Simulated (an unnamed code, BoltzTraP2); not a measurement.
# LaAuSe2 (invented, alpha-NaFeO2 type): band edges, effective masses and transport, part 2 of 3

Aim: where do the bands of LaAuSe2 (invented, alpha-NaFeO2 type) have their extrema, how heavy are electrons and holes, and what Seebeck coefficient follows?

unnamed code; DFT PBEsol, scalar-relativistic, plane waves, PAW.

So far, gap on the ground-state mesh (eV): step 2 (a first look on a coarse mesh) 0.466; step 3 (relaxing cell and atoms, k-mesh 9×9×9, smearing width 0.02 eV) 0.656. The relaxed cell has a = 4.436, c = 16.870 Å (conventional setting).

### Step 5. Tight relaxation

The runs that follow take small differences, which need a base closer to rest than an ordinary relaxation gives.

input.yaml reads:

```yaml
crystal:
  lattice:
    - [2.2179433938, 1.2805300844, 5.6233733412]
    - [-2.2179433938, 1.2805300844, 5.6233733412]
    - [0.0, -2.5610605621, 5.6233732516]
  atoms:
    - { symbol: Au, position: [1.0, 0.0, 0.0] }
    - { symbol: La, position: [0.5, 0.5, 0.5] }
    - { symbol: Se, position: [0.2566290483, 0.2566290483, 0.2566290483] }
    - { symbol: Se, position: [0.7433709517, 0.7433709517, 0.7433709517] }
kpoints:
  mp_grid: { grid: [9, 9, 9] }
hamiltonian:
  xc: pbesol
scf:
  occupations: { method: fixed }
output:
  forces: true
  stress: true
  eigenvalues: true
relax:
  adjacent_minimum: "off"
  f_tol: 0.001
  max_steps: 60
  cell: { stress_tol: 0.01 }
```

Run with:

```sh
> dft run input.yaml --threads 2 --pin off --max-ram 5120MiB --backend cpu --events-out ev --progress --plain --runs-dir out
```

Numbers of over 12 decimals in the logs are rounded to 6 here.

What it wrote:

```text
[...]
Crystal: 4 atoms, lattice volume = 95.827 Å³
Basis set: ecut = 420 eV, 1903 PW (Γ), exchange–correlation on 90×90×90 points (8 copies of the dense FFT grid, shifted against one another)
Bands: 38, of which v1, the nominal top of the filled ones, is band 31 counted from 1 (30 counted from 0)
Symmetry: 12 space group operations
[...]
k-points: 85 of 729
[...]
--- Relaxed structure (3 steps of the walk, 3 accepted, 1 SCFs on fresh bases) ---
[...]
cell:  # Å, volume = 95.7944 Å³
    - [2.218875, 1.281068, 5.616730]
    - [-2.218875, 1.281068, 5.616730]
    - [0, -2.562137, 5.616730]
  atoms:
    - { symbol: Au, position: [1.0, 0.0, -5.551115123125783e-17] }
    - { symbol: La, position: [0.500000, 0.500000, 0.5] }
    - { symbol: Se, position: [0.256649, 0.256649, 0.256649] }
    - { symbol: Se, position: [0.743351, 0.743351, 0.743351] }
[key lines of the parts left out:]
SCF converged after 5 iterations
Free energy (F): -30020.962609 eV
Fermi energy:    12.033464 eV
P = ⅓ Tr σ = -0.0050 GPa (-0.050 kbar)
```

Run time: 30 s. Hardware: 2 threads of Arm Neoverse V2, shared host; peak memory 0.6 GiB.

Relaxation path:

```
step  energy less that of the first step (eV)  largest force component (eV/Å)  pressure (GPa)  volume (Å³)
   1                                   0.0000                          0.0001            0.00        95.83
   2                                   0.0000                          0.0002            0.00        95.81
   3                                   0.0000                          0.0010            0.00        95.79
  4*                                   0.0000                          0.0010            0.00        95.79
```

Relaxation steps marked * repeat the geometry before them on a plane-wave basis chosen anew for their cell, so energy and pressure can jump there.

Forces are held to the 12 operations that the run works with; a distortion that breaks them can't arise in this run.

```csv
"conventional cell, symmetrised",before,after,change
a (Å),4.436,4.438,+0.0 %
b (Å),4.436,4.438,+0.0 %
c (Å),16.870,16.850,-0.1 %
volume (Å³/atom),23.96,23.95,-0.0 %
```

Final coordinates:

```cif
data_structure
_symmetry_space_group_name_H-M 'P 1'
_symmetry_Int_Tables_number 1
_cell_length_a 6.1735
_cell_length_b 6.1735
_cell_length_c 6.1735
_cell_angle_alpha 42.129
_cell_angle_beta 42.129
_cell_angle_gamma 42.129
_cell_volume 95.79
loop_
_atom_site_label
_atom_site_type_symbol
_atom_site_fract_x
_atom_site_fract_y
_atom_site_fract_z
_atom_site_occupancy
Au1 Au 0.00000 0.00000 0.00000 1
La2 La 0.50000 0.50000 0.50000 1
Se3 Se 0.25665 0.25665 0.25665 1
Se4 Se 0.74335 0.74335 0.74335 1
```

Numbers from this step:

| Item | Value |
| --- | --- |
| pressure | -0.004968 GPa |
| volume per atom | 23.95 Å³ |
| gap on the ground-state mesh | 0.6521 eV |
| direct gap on the ground-state mesh | 1.293 eV |

### Step 6. Bands over the whole zone

A mesh of 18×18×18 points at fixed density shows where the extrema lie and feeds the interpolation.

input.yaml reads:

```yaml
crystal:
  lattice:
    - [2.2188752466, 1.28106809, 5.6167296463]
    - [-2.2188752466, 1.28106809, 5.6167296463]
    - [0.0, -2.5621365729, 5.6167295566]
  atoms:
    - { symbol: Au, position: [1.0, 0.0, 0.0] }
    - { symbol: La, position: [0.5, 0.5, 0.5] }
    - { symbol: Se, position: [0.2566485223, 0.2566485223, 0.2566485223] }
    - { symbol: Se, position: [0.7433514777, 0.7433514777, 0.7433514777] }
kpoints:
  mp_grid: { grid: [9, 9, 9] }
  band_path:
    path:
      - [[0.0, 0.0, 0.0], [0.5, 0.5, 0.5], [0.79865276, 0.20134724, 0.5]]
      - [[0.5, -0.20134724, 0.20134724], [0.5, 0.0, 0.0], [0.0, 0.0, 0.0], [0.35067362, -0.35067362, 0.0]]
      - [[0.64932638, 0.0, 0.35067362], [0.5, 0.0, 0.5], [0.0, 0.0, 0.0]]
    npoints: 8
hamiltonian:
  xc: pbesol
scf:
  occupations: { method: gaussian, width: 0.01 }
  n_extra_bands: 10
output:
  eigenvalues: true
  boltztrap: { nscf_kmesh: [18, 18, 18] }
checkpoint:
  read: start.run
  write: ck
  compress: false
  write_wavefunctions: false
  write_every: 100000
```

What it wrote:

```text
Warning: checkpoint.read: basis.xc_grid differs: saved 2, current 1 (points along each axis for each point of the dense box; where the key is left out runs that use forces, runs that use the stress, dielectric runs by a finite field, finite-displacement phonons, runs of phonons.displacement_patterns under a GGA or a meta-GGA, phonons by method: dfpt, dielectric runs by the response, runs on support functions, runs on [...]
[...]
Crystal: 4 atoms, lattice volume = 95.794 Å³
Basis set: ecut = 420 eV, 1903 PW (Γ)
Bands: 41, of which v1, the nominal top of the filled ones, is band 31 counted from 1 (30 counted from 0)
Symmetry: 12 space group operations
[...]
k-points: 85 of 729
[...]
SCF iter   2: F=-30020.962611 eV  HF=-30020.962611 eV  |F-HF|=3.64e-12  |Δ(HF+E_count)|=   8.95e-9  Δρ=1.51e-7  dr2=2.47e-11  ethr=1.00e-12  ⟨swp⟩=4.9  Hψ=12527  notcnv=0
SCF 1 converged in 2 iterations: F = -30020.962611 eV  dr2 = 2.47e-11
[...]
NSCF: frozen V_eff on 59 k-points
[...]
SCF converged after 2 iterations
Free energy (F): -30020.962611 eV
[...]
Internal energy: -30020.962611 eV  (E = F + TS)
E sigma→0 (E₀):  -30020.962611 eV
Fermi energy:    12.359692 eV
[...]
--- Band table (eV; the first three rows and the last of 85) ---
  k-point 0: bands = [... 27 lower, 10.4405, 10.6359, 10.6359, 11.3929, 12.6855, 14.0853, 14.4574, 14.4574, ... 6 higher]
  k-point 1: bands = [... 27 lower, 10.1725, 10.6221, 10.9027, 11.6332, 13.2357, 13.8279, 14.3009, 14.3922, ... 6 higher]
  k-point 2: bands = [... 27 lower, 9.7820, 10.1410, 11.2705, 11.5586, 13.2723, 13.9279, 14.2594, 14.5006, ... 6 higher]
  k-point 84: bands = [... 27 lower, 9.7290, 9.9016, 11.4705, 11.6464, 13.4520, 13.7794, 14.0375, 14.3734, ... 6 higher]
```

Wall time 37 s (2 threads); peak memory 1.2 GiB; 73 s of CPU time.

Electronic bands along the path, in eV, zero at the Fermi level of the run; v1 is the highest filled band, c1 the lowest empty one:

```
     point     v4     v3     v2     v1    c1    c2    c3    c4
         Γ  -1.92  -1.72  -1.72  -0.97  0.33  1.73  2.10  2.10
   halfway  -2.84  -1.97  -0.83  -0.83  1.29  1.51  1.78  1.78
         T  -3.25  -2.89  -0.37  -0.37  1.15  1.46  1.46  1.79
   halfway  -2.27  -2.03  -1.63  -0.73  1.16  1.70  1.88  1.94
        H2  -2.94  -2.64  -0.91  -0.36  1.51  1.52  2.00  2.02
jump to H0  -2.94  -2.64  -0.91  -0.36  1.51  1.52  2.00  2.02
   halfway  -3.09  -2.58  -1.07  -0.93  1.35  1.85  1.98  2.10
         L  -3.48  -3.33  -0.80  -0.44  1.64  1.79  2.04  2.13
   halfway  -2.61  -2.36  -0.99  -0.92  0.92  1.59  1.91  2.18
         Γ  -1.92  -1.72  -1.72  -0.97  0.33  1.73  2.10  2.10
   halfway  -2.75  -2.14  -1.37  -0.71  1.10  1.53  1.96  2.08
        S0  -2.85  -2.72  -1.02  -0.46  1.40  1.76  1.79  2.11
jump to S2  -2.85  -2.72  -1.02  -0.46  1.40  1.76  1.79  2.11
   halfway  -2.94  -2.39  -0.83  -0.55  1.45  1.69  1.79  2.04
         F  -3.06  -1.70  -1.25  -0.89  1.33  1.66  1.85  1.97
   halfway  -2.79  -2.53  -0.49  -0.37  1.01  1.79  1.92  2.10
         Γ  -1.92  -1.72  -1.72  -0.97  0.33  1.73  2.10  2.10
```

On this path the gap is indirect, 0.60 eV, with the valence top between T and H2 and the conduction bottom at Γ. The least direct gap is 1.29 eV.

### Step 7. Search between mesh points

An extremum need not lie on a mesh point. Small steps around each candidate give slope and curvature, and a Newton step moves towards the true extremum.

input.yaml, the sections that differ from step 6:

```yaml
kpoints:
  mp_grid: { grid: [9, 9, 9] }
output:
  eigenvalues: true
  eigenstates:
    kpoints:
      - [0.222222222, 0.222222222, 0.444444444]
      - [0.238671584, 0.205772861, 0.444444444]
      - [0.231719265, 0.231719265, 0.425450357]
      - [0.263861164, 0.263861164, 0.486083385]
      - [0.2405691, 0.21730619, 0.431013596]
      - [0.227138254, 0.203875344, 0.457875293]
      - [0.263296855, 0.240033945, 0.473887622]
      - [0.204410499, 0.181147589, 0.415001267]
      [... 68 more points cut here ...]
# crystal, hamiltonian, scf, checkpoint: as in step 6
```

What it wrote:

```text
[...]
Crystal: 4 atoms, lattice volume = 95.794 Å³
Basis set: ecut = 420 eV, 1903 PW (Γ)
Bands: 41, of which v1, the nominal top of the filled ones, is band 31 counted from 1 (30 counted from 0)
Symmetry: 12 space group operations
[...]
k-points: 85 of 729
[...]
SCF iter   2: F=-30020.962611 eV  HF=-30020.962611 eV  |F-HF|=3.64e-12  |Δ(HF+E_count)|=   8.95e-9  Δρ=1.51e-7  dr2=2.47e-11  ethr=1.00e-12  ⟨swp⟩=4.9  Hψ=12527  notcnv=0
SCF 1 converged in 2 iterations: F = -30020.962611 eV  dr2 = 2.47e-11
[...]
SCF converged after 2 iterations
Free energy (F): -30020.962611 eV
[...]
Internal energy: -30020.962611 eV  (E = F + TS)
E sigma→0 (E₀):  -30020.962611 eV
Fermi energy:    12.359692 eV
[...]
--- Band table (eV; the first three rows and the last of 85) ---
  k-point 0: bands = [... 27 lower, 10.4405, 10.6359, 10.6359, 11.3929, 12.6855, 14.0853, 14.4574, 14.4574, ... 6 higher]
  k-point 1: bands = [... 27 lower, 10.1725, 10.6221, 10.9027, 11.6332, 13.2357, 13.8279, 14.3009, 14.3922, ... 6 higher]
  k-point 2: bands = [... 27 lower, 9.7820, 10.1410, 11.2705, 11.5586, 13.2723, 13.9279, 14.2594, 14.5006, ... 6 higher]
  k-point 84: bands = [... 27 lower, 9.7290, 9.9016, 11.4705, 11.6464, 13.4520, 13.7794, 14.0375, 14.3734, ... 6 higher]
```

Wall time 10 s (2 threads); peak memory 0.56 GiB.

### Step 8. Locating the extrema

input.yaml, the sections that differ from step 7:

```yaml
output:
  eigenvalues: true
  eigenstates:
    kpoints:
      - [0.226308756, 0.226308756, 0.44364204]
      - [0.231791876, 0.220825635, 0.44364204]
      - [0.229474436, 0.229474436, 0.437310678]
      - [0.240188403, 0.240188403, 0.457521687]
      - [0.232424382, 0.224670078, 0.439165091]
      - [0.227947433, 0.220193129, 0.44811899]
      - [0.2400003, 0.232245996, 0.453456433]
      - [0.220371515, 0.212617211, 0.433827648]
      [... 68 more points cut here ...]
# crystal, kpoints, hamiltonian, scf, checkpoint: as in step 7
```

What it wrote:

```text
[...]
Crystal: 4 atoms, lattice volume = 95.794 Å³
Basis set: ecut = 420 eV, 1903 PW (Γ)
Bands: 41, of which v1, the nominal top of the filled ones, is band 31 counted from 1 (30 counted from 0)
Symmetry: 12 space group operations
[...]
k-points: 85 of 729
[...]
--- Band table (eV; the first three rows and the last of 85) ---
  k-point 0: bands = [... 27 lower, 10.4405, 10.6359, 10.6359, 11.3929, 12.6855, 14.0853, 14.4574, 14.4574, ... 6 higher]
  k-point 1: bands = [... 27 lower, 10.1725, 10.6221, 10.9027, 11.6332, 13.2357, 13.8279, 14.3009, 14.3922, ... 6 higher]
  k-point 2: bands = [... 27 lower, 9.7820, 10.1410, 11.2705, 11.5586, 13.2723, 13.9279, 14.2594, 14.5006, ... 6 higher]
  k-point 84: bands = [... 27 lower, 9.7290, 9.9016, 11.4705, 11.6464, 13.4520, 13.7794, 14.0375, 14.3734, ... 6 higher]
[key lines of the parts left out:]
SCF converged after 2 iterations
Free energy (F): -30020.962611 eV
Fermi energy:    12.359692 eV
```

Elapsed: 9.9 s, on 2 threads; peak memory 0.57 GiB.

### Step 9. Effective masses

The curvature is taken from levels at small steps around each extremum, in 13 directions and at two step lengths.

input.yaml, the sections that differ from step 8:

```yaml
output:
  eigenvalues: true
  eigenstates:
    kpoints:
      - [0.0, 0.0, 0.0]
      - [0.00282516, -0.00282516, 0.0]
      - [0.001631107, 0.001631107, -0.003262214]
      - [0.007151442, 0.007151442, 0.007151442]
      - [0.003151056, -0.000844323, -0.002306733]
      - [0.000844323, -0.003151056, 0.002306733]
      - [0.007054523, 0.003059144, 0.005056833]
      - [-0.003059144, -0.007054523, -0.005056833]
      [... 257 more points cut here ...]
# crystal, kpoints, hamiltonian, scf, checkpoint: as in step 8
```

What it wrote:

```text
[...]
Crystal: 4 atoms, lattice volume = 95.794 Å³
Basis set: ecut = 420 eV, 1903 PW (Γ)
Bands: 41, of which v1, the nominal top of the filled ones, is band 31 counted from 1 (30 counted from 0)
Symmetry: 12 space group operations
[...]
k-points: 85 of 729
[...]
SCF iter   2: F=-30020.962611 eV  HF=-30020.962611 eV  |F-HF|=3.64e-12  |Δ(HF+E_count)|=   8.95e-9  Δρ=1.51e-7  dr2=2.47e-11  ethr=1.00e-12  ⟨swp⟩=4.9  Hψ=12527  notcnv=0
SCF 1 converged in 2 iterations: F = -30020.962611 eV  dr2 = 2.47e-11
[...]
SCF converged after 2 iterations
Free energy (F): -30020.962611 eV
[...]
Internal energy: -30020.962611 eV  (E = F + TS)
E sigma→0 (E₀):  -30020.962611 eV
Fermi energy:    12.359692 eV
[...]
--- Band table (eV; the first three rows and the last of 85) ---
  k-point 0: bands = [... 27 lower, 10.4405, 10.6359, 10.6359, 11.3929, 12.6855, 14.0853, 14.4574, 14.4574, ... 6 higher]
  k-point 1: bands = [... 27 lower, 10.1725, 10.6221, 10.9027, 11.6332, 13.2357, 13.8279, 14.3009, 14.3922, ... 6 higher]
  k-point 2: bands = [... 27 lower, 9.7820, 10.1410, 11.2705, 11.5586, 13.2723, 13.9279, 14.2594, 14.5006, ... 6 higher]
  k-point 84: bands = [... 27 lower, 9.7290, 9.9016, 11.4705, 11.6464, 13.4520, 13.7794, 14.0375, 14.3734, ... 6 higher]
```

Run time: 20 s. Hardware: 2 threads; peak memory 0.74 GiB; 39 s of CPU time.

This step gave:

```yaml
gap: 0.5958 eV
least_direct_gap_at_the_extrema: 1.293 eV
```

Principal masses from central differences at 0.008 and 0.03 1/Å; none where several bands meet, where no mass tensor could be fitted or where the gap at the point is too small for a parabola; further search points (duplicates, points on the flank of a listed extremum, points without a mass tensor) are left out. Band extrema:

| band | point | k1 | k2 | k3 | valleys in the zone | degeneracy | E - E_VBM (eV) | direct gap there (eV) | m1 (m_e) | m2 (m_e) | m3 (m_e) | DOS mass of one valley (m_e) | conductivity mass (m_e) | non-parabolicity (1/eV) |
| --- | --- | --- | --- | --- | --- | --- | --- | --- | --- | --- | --- | --- | --- | --- |
| conduction | Γ | 0 | 0 | 0 | 1 | 1 | 0.5958 | 1.293 | 0.161 | 0.17 | 0.17 | 0.167 | 0.167 | - |
| conduction | (0.23,0.23,0.44) | 0.2267 | 0.2267 | 0.4437 | 6 | 1 | 0.7489 | 1.889 | 0.185 | 0.255 | 0.401 | 0.267 | 0.254 | - |
| conduction | Γ-S_0 0.64 | 0 | 0.2261 | -0.2261 | 6 | 1 | 1.24 | 1.977 | 0.325 | 0.572 | 0.667 | 0.498 | 0.474 | - |
| valence | (-0.75,-0.5,-0.25) | 0.249 | 0.5 | -0.249 | 6 | 1 | 0 | 1.735 | 0.164 | 0.816 | 1.42 | 0.574 | 0.373 | - |

Cartesian directions of the cell. Directional masses, by row:

```csv
band,point,branch from the edge,offset from the edge (eV),m along 100 (m_e),m along 010 (m_e),m along 001 (m_e),m along 110 (m_e),m along 101 (m_e),m along 011 (m_e),m along 111 (m_e)
conduction,Γ,1,0,0.17,0.17,0.161,0.17,0.165,0.165,0.167
conduction,"(0.23,0.23,0.44)",1,0,0.255,0.193,0.368,0.22,0.301,0.212,0.224
conduction,Γ-S_0 0.64,1,0,0.367,0.482,0.656,0.337,0.514,0.589,0.436
valence,"(-0.75,-0.5,-0.25)",1,0,0.277,0.494,0.416,0.692,1.19,0.289,0.88
```

The refined gap is 0.596 eV, 56 meV under the value on the ground-state mesh, which misses an extremum. Spin–orbit coupling is left out, and with these heavy atoms it can move the edges and change the masses.

(Continued in part 3 of 3.)

[Launcher and loader lines and one remark on files are left out of these logs.]

[Logs are printed without paths, hosts, clocks, repeated set-up lines and the standing remarks that a program may print on its own settings, such as how far it seeks lower states.]

[Hosts, paths, dates, database ids (printed as entryN), source tags and the programs' standing remarks are cut or masked in the printed files.]
